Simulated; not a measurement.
# Changed inputs in constrained RPA: CuF2 (1T sheet)

Aim: hold the target of a cRPA run on CuF2 (1T sheet) and move one thing at a time.

Method: constrained RPA on PBEsol, plane waves, PAW.

### Step 1. The starting structure

The cell holds 3 atoms: 1 Cu and 2 F. Its edges and angles: a = 3.136 Å, b = 3.136 Å, c = 28.816 Å, α = 90.0°, β = 90.0°, γ = 120.0°. Vacuum lies along c.

The structure was relaxed with PBEsol. The structure was generated from a model, not taken from a measurement. The runs that relaxed it are not among those shown. The program's search for lower electronic states was switched off, so nothing shows that the state found is the lowest. The default PAW set here is soft_2. Its files were made with PBE. The Coulomb interaction is cut off across the vacuum.

### Step 2. Base: Cu eg, bands v2 to v1, 6×6×1 mesh, medium accuracy

Constrained RPA screens the interaction with every transition except those inside the target bands, which a later many-body model would treat itself.

input.yaml reads:

```yaml
crystal:
  lattice:
    - [0.0, -2.21760441, 2.21760441]
    - [2.21760441, 0.0, -2.21760441]
    - [16.63717949, 16.63717949, 16.63717949]
  atoms:
    - { symbol: Cu, position: [0.0, 0.0, 0.3211399461] }
    - { symbol: F, position: [0.3333333333, 0.6666666667, 0.3524955676] }
    - { symbol: F, position: [0.6666666667, 0.3333333333, 0.2897843245] }
  periodic: [true, true, false]
kpoints:
  mp_grid: { grid: [12, 12, 1] }
hamiltonian:
  xc: pbesol
scf:
  occupations: { method: gaussian, width: 0.08 }
  n_extra_bands: 19
  max_iter: 150
  lower_state_search: "off"
output:
  crpa:
    kmesh: [6, 6, 1]
    target_bands: [v2, v1]
    projections: [{ species: Cu, l: d, shell: 3, orbitals: [dz2, dx2-y2] }]
  local_orbitals:
    kmesh: [12, 12, 1]
    orbitals: [{ species: Cu, l: d, shell: 3, orbitals: [dz2, dx2-y2] }]
    window: { bands: [v2, v1] }
    seedname: lo
```

On the command line:

```bash
dft run input.yaml --threads 4 --pin off --max-ram 14745MiB --backend cpu --events-out ev --progress --plain --runs-dir out
```

Numbers of over 12 decimals in the logs are rounded to 6 here.

What it wrote:

```text
scf.n_extra_bands = 19 over 17 filled bands (N_el = 33.0): the run solves 36 bands
Engine: dft, aarch64-unknown-linux-gnu
Pseudopotentials: kind: paw
Pseudopotential: Cu, paw, valence charge 19, recommended cutoff 420 eV (normal), Cu.paw
Pseudopotential: F, paw, valence charge 7, recommended cutoff 420 eV (normal), F.paw
Functional definition: PBEsol
  exchange = pbesol_x
  correlation = pbesol_c
Crystal: 3 atoms, lattice volume = 245.453 Å³
Basis set: ecut = 420 eV, 4777 PW (Γ)
Bands: 36, of which v1, the nominal top of the filled ones, is band 17 counted from 1 (16 counted from 0)
Symmetry: 12 space group operations
Space group: P-3m1 (ITA 164), of the structure as read, at distance tolerance 6.3e-5 Å
k-points: 19 of 144
Non-local potential: Cu, projectors of the file, l = 0: 3, l = 1: 2, l = 2: 3, l = 3: 1
Non-local potential: F, projectors of the file, l = 0: 2, l = 1: 2, l = 2: 1
PAW form: soft (Blöchl's): semilocal exchange-correlation on the pseudo side does not see the compensation charge
PAW frozen core: Cu, regenerated for the run's functional, and the local potential with it (the file was generated under x = pbe(κ = 0.804, μ = 0.219515), c = pbe(β = 0.066725))
PAW frozen core: F, regenerated for the run's functional, and the local potential with it (the file was generated under x = pbe(κ = 0.804, μ = 0.219515), c = pbe(β = 0.066725))
PAW one-centre angular grid: Cu, 590 points (default); XC on 64 Gauss nodes
PAW one-centre angular grid: F, 110 points (default); XC on 64 Gauss nodes
Initial density: superposition of atomic densities (neutral atoms: chi_scale 0, normalization atom), corrected by the library's trained network
Initial wavefunctions: pseudopotential atomic-orbital guess
Functional: x = pbesol(κ = 0.804, μ = 0.123457), c = pbesol(β = 0.046)
SCF iter   1: F=—  HF=-8188.007965 eV  |F-HF|=—  |Δ(HF+E_count)|=         —  Δρ=6.50e-3  dr2=6.57e-2  ethr=1.77e-3  ⟨swp⟩=7.9  Hψ=4104  notcnv=0  defer=139
preconditioner: auto → LDOS  [metal: Δε(μ)=0.016 eV  Ē_g=18.456 eV  σ=0.080 eV  W_gap=0.11  n_scr=16 (ndim 8)  ℏωp=11.9 eV  f_vac=0.845  D(μ)=6.80/eV (n_scr^D=20)  β→1.0]
SCF iter   2: F=—  HF=-8188.007617 eV  |F-HF|=—  |Δ(HF+E_count)|=   3.48e-4  Δρ=6.74e-3  dr2=5.21e-2  ethr=1.99e-4  ⟨swp⟩=2.9  Hψ=1462  notcnv=0  defer=221
SCF iter   3: F=—  HF=-8187.989827 eV  |F-HF|=—  |Δ(HF+E_count)|=   1.78e-2  Δρ=1.66e-3  dr2=5.22e-3  ethr=1.58e-4  ⟨swp⟩=3.4  Hψ=1114  notcnv=0  defer=221
SCF iter   4: F=—  HF=-8187.991536 eV  |F-HF|=—  |Δ(HF+E_count)|=   1.71e-3  Δρ=1.67e-3  dr2=4.94e-3  ethr=1.58e-5  ⟨swp⟩=2.0  Hψ=655  notcnv=0  defer=221
SCF iter   5: F=—  HF=-8187.991680 eV  |F-HF|=—  |Δ(HF+E_count)|=   1.44e-4  Δρ=1.42e-3  dr2=3.48e-3  ethr=1.50e-5  ⟨swp⟩=1.9  Hψ=590  notcnv=0  defer=221
[...]
SCF iter   9: F=-8187.991495 eV  HF=-8187.991495 eV  |F-HF|=5.35e-8  |Δ(HF+E_count)|=   1.19e-6  Δρ=2.14e-6  dr2=4.04e-9  ethr=3.03e-10  ⟨swp⟩=20.0  Hψ=5413  notcnv=0
SCF 1 converged in 9 iterations: F = -8187.991495 eV  dr2 = 4.04e-9
[...]
NSCF: frozen V_eff on 22 k-points
NSCF: frozen V_eff on 7 k-points
[...]
cRPA screening: q 1/36
cRPA screening: q 2/36
cRPA screening: q 8/36 (q-point 3)
cRPA screening: q 14/36 (q-point 4)
cRPA screening: q 17/36 (q-point 8)
cRPA screening: q 23/36 (q-point 9)
cRPA screening: q 35/36 (q-point 15)
SCF converged after 9 iterations
Free energy (F): -8187.991495 eV
Harris-Foulkes:  -8187.991495 eV  (|F-HF|=5.35e-8)
Internal energy: -8187.969024 eV  (E = F + TS)
E sigma→0 (E₀):  -8187.980259 eV
Entropy (-TS):   -0.022471 eV (-7.490 meV/atom)
Fermi energy:    -7.192016 eV
--- Per-component energies (eV) ---
  E_band       = -1029.218779
  E_kinetic    = 705.669952
  E_local      = -79676.038157  (includes V_loc(G=0)·N_el)
  E_nonlocal   = 544.246553
  E_hartree    = 39146.292170
  E_xc         = -242.727397
  E_vxc        = -313.496156  (∫ρ·V_xc dr)
  E_paw        = -2014.483777  (= ΣΔE_a)
  E_vpaw       = -582.185420  (= ΣTr[D̂ρ^β])
  E_aug_tail   = 0.004538  (compensation charges beyond the density's cutoff)
  E_ewald      = 33348.776007
  E_core_change = 0.291087  (= ΣΔE_core)
  E_smearing   = -0.022471  (= −TS)
  E_closure    = 0.000000  (closes the sum)
  Σ components = -8187.991495   (vs F -8187.991495, Δ=0.00e0)
--- Band table (eV; the first three rows and the last of 19) ---
  k-point 0: bands = [... 13 lower, -8.8489, -8.1663, -6.9993, -6.9993, -3.2994, -0.8707, -0.0062, 0.2167, ... 15 higher]
  k-point 1: bands = [... 13 lower, -8.7980, -8.1715, -7.0993, -7.0259, -3.0578, -0.7140, 0.1330, 0.3631, ... 15 higher]
  k-point 2: bands = [... 13 lower, -8.6940, -8.2132, -7.3362, -7.0866, -2.3966, -0.2726, 0.5487, 0.7964, ... 15 higher]
  k-point 18: bands = [... 13 lower, -8.4577, -8.4577, -7.5508, -7.5508, 1.7564, 3.9560, 4.4455, 4.4455, ... 15 higher]
  the weakly bound empty levels are not read free of the cell's end (no_gap_told)
--- cRPA (band scheme, projected local orbitals): target bands 16..17 (1-based), 2 Wannier function(s), 6×6×1 mesh, 34 bands' worth read of 39 solved, ecut_chi 136.0 eV, v(q+G=0) probe_charge, pair densities all_electron ---
  bands read: the sum over 34 bands ends inside a degenerate multiplet in 2 slots, whose members it reads at an even weight; the widest, k=14: bands 34 to 35 (counted from 1) at 1/2 each
  χ-basis size per q: N_G = 817..927
  window electrons = 3.0000, filled by tetrahedron_uncorrected; constrained ε̄⁻¹(q = 0, 0) head = 0.776738; min gauge Gram eig = 0.5346
  Kanamori averages over each shell's own Wannier functions (sites counted from 0, functions from 1):
    Site 0, 3D, 2 of 5 d orbitals (Wannier functions 1, 2; wannier90's mr 1, 4):
      screened: U = 5.5295 eV, U' = 4.4460 eV, J = 0.5417 eV
      screened, to within: U = 8.1e-3 eV, U' = 8.1e-3 eV, J = 6.9e-4 eV
      bare: V = 18.5667 eV, V' = 16.9848 eV, J = 0.7909 eV
  Hermiticity witness max|P − P†| over intra, direct and exchange elements: 8.88e-15 eV (screened), 8.16e-18 eV (bare)
  Reality witness max|Im| over intra, direct and exchange elements: 2.15e-17 eV (screened), 1.69e-17 eV (bare)
```

Run time: 62 s. Hardware: 4 threads of Arm Neoverse V1, shared host; peak memory 1.4 GiB; 3.8 min of CPU time.

In the SCF lines HF is the Harris–Foulkes energy and dr2 the Hartree energy of the density residual, in eV; the loop may stop once dr2 is under the threshold and the program's other checks hold. Hψ counts applications of the Hamiltonian.

Numbers from this step:

```yaml
u: 5.530 eV
u_prime_inter_orbital: 4.446 eV
j: 0.5417 eV
bare_v: 18.57 eV
bare_j: 0.7909 eV
stated_bound_on_u: 0.008063 eV
u_over_bare_v: 0.2978
electrons_in_the_window: 3.000
head_of_the_constrained_inverse_dielectric_matrix: 0.7767
least_eigenvalue_of_the_projection_s_overlap: 0.5346
target_functions: 2
bands_in_the_sums: 34
r_m_s_miss_of_the_model_bands: 1.71e-5 eV
width_of_the_target_bands: 0.6769 eV
weight_of_the_projected_orbitals_in_the_window: 0.6815
```

On the Cu eg shell, screening brings the on-site interaction from 18.6 eV down to U = 5.53 eV.

### Step 3. Changed: 9×9×1 mesh

Edit input.yaml of step 2 so:

```diff
@@ -21,9 +21,4 @@
   crpa:
-    kmesh: [6, 6, 1]
+    kmesh: [9, 9, 1]
     target_bands: [v2, v1]
     projections: [{ species: Cu, l: d, shell: 3, orbitals: [dz2, dx2-y2] }]
-  local_orbitals:
-    kmesh: [12, 12, 1]
-    orbitals: [{ species: Cu, l: d, shell: 3, orbitals: [dz2, dx2-y2] }]
-    window: { bands: [v2, v1] }
-    seedname: lo
```

What it wrote:

```text
[...]
Crystal: 3 atoms, lattice volume = 245.453 Å³
Basis set: ecut = 420 eV, 4777 PW (Γ)
Bands: 36, of which v1, the nominal top of the filled ones, is band 17 counted from 1 (16 counted from 0)
Symmetry: 12 space group operations
[...]
k-points: 19 of 144
[...]
SCF iter   1: F=—  HF=-8188.007965 eV  |F-HF|=—  |Δ(HF+E_count)|=         —  Δρ=6.50e-3  dr2=6.57e-2  ethr=1.77e-3  ⟨swp⟩=7.9  Hψ=4104  notcnv=0  defer=139
[...]
SCF iter   9: F=-8187.991495 eV  HF=-8187.991495 eV  |F-HF|=5.35e-8  |Δ(HF+E_count)|=   1.19e-6  Δρ=2.14e-6  dr2=4.04e-9  ethr=3.03e-10  ⟨swp⟩=20.0  Hψ=5413  notcnv=0
SCF 1 converged in 9 iterations: F = -8187.991495 eV  dr2 = 4.04e-9
[...]
NSCF: frozen V_eff on 12 k-points
[...]
cRPA screening: q 1/81
cRPA screening: q 2/81
cRPA screening: q 8/81 (q-point 3)
cRPA screening: q 14/81 (q-point 4)
cRPA screening: q 20/81 (q-point 5)
[...]
Internal energy: -8187.969024 eV  (E = F + TS)
E sigma→0 (E₀):  -8187.980259 eV
Entropy (-TS):   -0.022471 eV (-7.490 meV/atom)
Fermi energy:    -7.192016 eV
[...]
--- Band table (eV; the first three rows and the last of 19) ---
  k-point 0: bands = [... 13 lower, -8.8489, -8.1663, -6.9993, -6.9993, -3.2994, -0.8707, -0.0062, 0.2167, ... 15 higher]
  k-point 1: bands = [... 13 lower, -8.7980, -8.1715, -7.0993, -7.0259, -3.0578, -0.7140, 0.1330, 0.3631, ... 15 higher]
  k-point 2: bands = [... 13 lower, -8.6940, -8.2132, -7.3362, -7.0866, -2.3966, -0.2726, 0.5487, 0.7964, ... 15 higher]
  k-point 18: bands = [... 13 lower, -8.4577, -8.4577, -7.5508, -7.5508, 1.7564, 3.9560, 4.4455, 4.4455, ... 15 higher]
  the weakly bound empty levels are not read free of the cell's end (no_gap_told)
[...]
χ-basis size per q: N_G = 817..927
[...]
Site 0, 3D, 2 of 5 d orbitals (Wannier functions 1, 2; wannier90's mr 1, 4):
      screened: U = 5.5401 eV, U' = 4.4566 eV, J = 0.5418 eV
      screened, to within: U = 7.5e-3 eV, U' = 7.5e-3 eV, J = 6.6e-4 eV
      bare: V = 18.5504 eV, V' = 16.9686 eV, J = 0.7909 eV
[...]
[key lines of the parts left out:]
SCF converged after 9 iterations
Free energy (F): -8187.991495 eV
```

It took 2.7 min on 4 threads; peak memory 1.6 GiB.

This step gave:

```yaml
u: 5.540 eV
u_prime_inter_orbital: 4.457 eV
j: 0.5418 eV
bare_v: 18.55 eV
bare_j: 0.7909 eV
stated_bound_on_u: 0.007425 eV
u_over_bare_v: 0.2987
electrons_in_the_window: 3.000
head_of_the_constrained_inverse_dielectric_matrix: 0.7982
least_eigenvalue_of_the_projection_s_overlap: 0.5398
target_functions: 2
bands_in_the_sums: 34
width_of_the_target_bands: 0.6769 eV
weight_of_the_projected_orbitals_in_the_window: 0.6815
```

On the Cu eg shell, screening brings the on-site interaction from 18.6 eV down to U = 5.54 eV.

### Step 4. Changed: 3×3×1 mesh

Edit input.yaml of step 3 so:

```diff
@@ -21,3 +21,3 @@
   crpa:
-    kmesh: [9, 9, 1]
+    kmesh: [3, 3, 1]
     target_bands: [v2, v1]
```

What it wrote:

```text
[...]
Crystal: 3 atoms, lattice volume = 245.453 Å³
Basis set: ecut = 420 eV, 4777 PW (Γ)
Bands: 36, of which v1, the nominal top of the filled ones, is band 17 counted from 1 (16 counted from 0)
Symmetry: 12 space group operations
[...]
k-points: 19 of 144
[...]
the weakly bound empty levels are not read free of the cell's end (no_gap_told)
[...]
χ-basis size per q: N_G = 817..927
[...]
Site 0, 3D, 2 of 5 d orbitals (Wannier functions 1, 2; wannier90's mr 1, 4):
      screened: U = 5.6713 eV, U' = 4.6100 eV, J = 0.5306 eV
      screened, to within: U = 1.4e-2 eV, U' = 1.4e-2 eV, J = 8.9e-4 eV
      bare: V = 18.4517 eV, V' = 16.8934 eV, J = 0.7792 eV
[...]
[key lines of the parts left out:]
SCF converged after 9 iterations
Free energy (F): -8187.991495 eV
Fermi energy:    -7.192016 eV
```

Run time: 20 s. Hardware: 4 threads; peak memory 1.3 GiB.

Numbers from this step:

* U: 5.671 eV
* U prime (inter-orbital): 4.610 eV
* J: 0.5306 eV
* bare V: 18.45 eV
* bare J: 0.7792 eV
* stated bound on U: 0.01305 eV
* U over bare V: 0.3074
* electrons in the window: 3.000
* head of the constrained inverse dielectric matrix: 0.7656
* least eigenvalue of the projection's overlap: 0.5654
* target functions: 2
* bands in the sums: 34
* width of the target bands: 0.6769 eV
* weight of the projected orbitals in the window: 0.6815

On the Cu eg shell, screening brings the on-site interaction from 18.5 eV down to U = 5.67 eV.

### Step 5. Changed: sums over states on smooth products

Edit input.yaml of step 4 so:

```diff
@@ -21,4 +21,8 @@
   crpa:
-    kmesh: [3, 3, 1]
+    kmesh: [6, 6, 1]
     target_bands: [v2, v1]
     projections: [{ species: Cu, l: d, shell: 3, orbitals: [dz2, dx2-y2] }]
+    accuracy: sum_over_states
+    pair_densities: pseudo
+    n_empty_bands: 34
+    ecut_chi: 136
```

What it wrote:

```text
[...]
Crystal: 3 atoms, lattice volume = 245.453 Å³
Basis set: ecut = 420 eV, 4777 PW (Γ)
Bands: 36, of which v1, the nominal top of the filled ones, is band 17 counted from 1 (16 counted from 0)
Symmetry: 12 space group operations
[...]
k-points: 19 of 144
[...]
χ-basis size per q: N_G = 817..927
[...]
U and J over all bands: no bound (output.crpa.accuracy: sum_over_states); those below are of the sums over the bands read on the sphere of ecut_chi alone
[...]
Site 0, 3D, 2 of 5 d orbitals (Wannier functions 1, 2; wannier90's mr 1, 4):
      screened: U = 6.4793 eV, U' = 5.0994 eV, J = 0.6899 eV
      bare: V = 18.5667 eV, V' = 16.9848 eV, J = 0.7909 eV
[...]
[key lines of the parts left out:]
SCF converged after 9 iterations
Free energy (F): -8187.991495 eV
Fermi energy:    -7.192016 eV
```

The job ended after 9.2 s (4 threads; peak memory 0.57 GiB; 34 s of CPU time).

This variant gives U = 6.48 eV against 5.53 eV. It is a finite sum over empty states with no bound on its error and stays out of the table below.

### Step 6. Changed: accuracy low

Edit input.yaml of step 5 so:

```diff
@@ -24,5 +24,2 @@
     projections: [{ species: Cu, l: d, shell: 3, orbitals: [dz2, dx2-y2] }]
-    accuracy: sum_over_states
-    pair_densities: pseudo
-    n_empty_bands: 34
-    ecut_chi: 136
+    accuracy: low
```

What it wrote:

```text
[...]
Crystal: 3 atoms, lattice volume = 245.453 Å³
Basis set: ecut = 420 eV, 4777 PW (Γ)
Bands: 36, of which v1, the nominal top of the filled ones, is band 17 counted from 1 (16 counted from 0)
Symmetry: 12 space group operations
[...]
k-points: 19 of 144
[...]
the weakly bound empty levels are not read free of the cell's end (no_gap_told)
[...]
χ-basis size per q: N_G = 817..927
[...]
Site 0, 3D, 2 of 5 d orbitals (Wannier functions 1, 2; wannier90's mr 1, 4):
      screened: U = 5.5131 eV, U' = 4.4316 eV, J = 0.5408 eV
      screened, to within: U = 1.2e-1 eV, U' = 1.2e-1 eV, J = 7.6e-3 eV
      bare: V = 18.5667 eV, V' = 16.9848 eV, J = 0.7909 eV
[...]
[key lines of the parts left out:]
SCF converged after 9 iterations
Free energy (F): -8187.991495 eV
Fermi energy:    -7.192016 eV
```

Wall time 43 s (4 threads); peak memory 1.4 GiB; 2.7 min of CPU time.

This step gave:

* U: 5.513 eV
* U prime (inter-orbital): 4.432 eV
* J: 0.5408 eV
* bare V: 18.57 eV
* bare J: 0.7909 eV
* stated bound on U: 0.1163 eV
* U over bare V: 0.2969
* electrons in the window: 3.000
* head of the constrained inverse dielectric matrix: 0.7767
* least eigenvalue of the projection's overlap: 0.5346
* target functions: 2
* bands in the sums: 34
* width of the target bands: 0.6769 eV
* weight of the projected orbitals in the window: 0.6815

On the Cu eg shell, screening brings the on-site interaction from 18.6 eV down to U = 5.51 eV.

(Continued in part 2 of 2.)

[Paths, hosts, dates, memory and timing lines, banners, echoed tables and standing remarks are left out of the program output.]

[Logs are printed without paths, hosts, clocks, repeated set-up lines and the standing remarks that a program may print on its own settings, such as how far it seeks lower states.]

[Runs of the session that timed out or met a known fault of the program may be left out.]

[Hosts, paths, dates, database ids (printed as entryN), source tags and the programs' standing remarks are cut or masked in the printed files.]
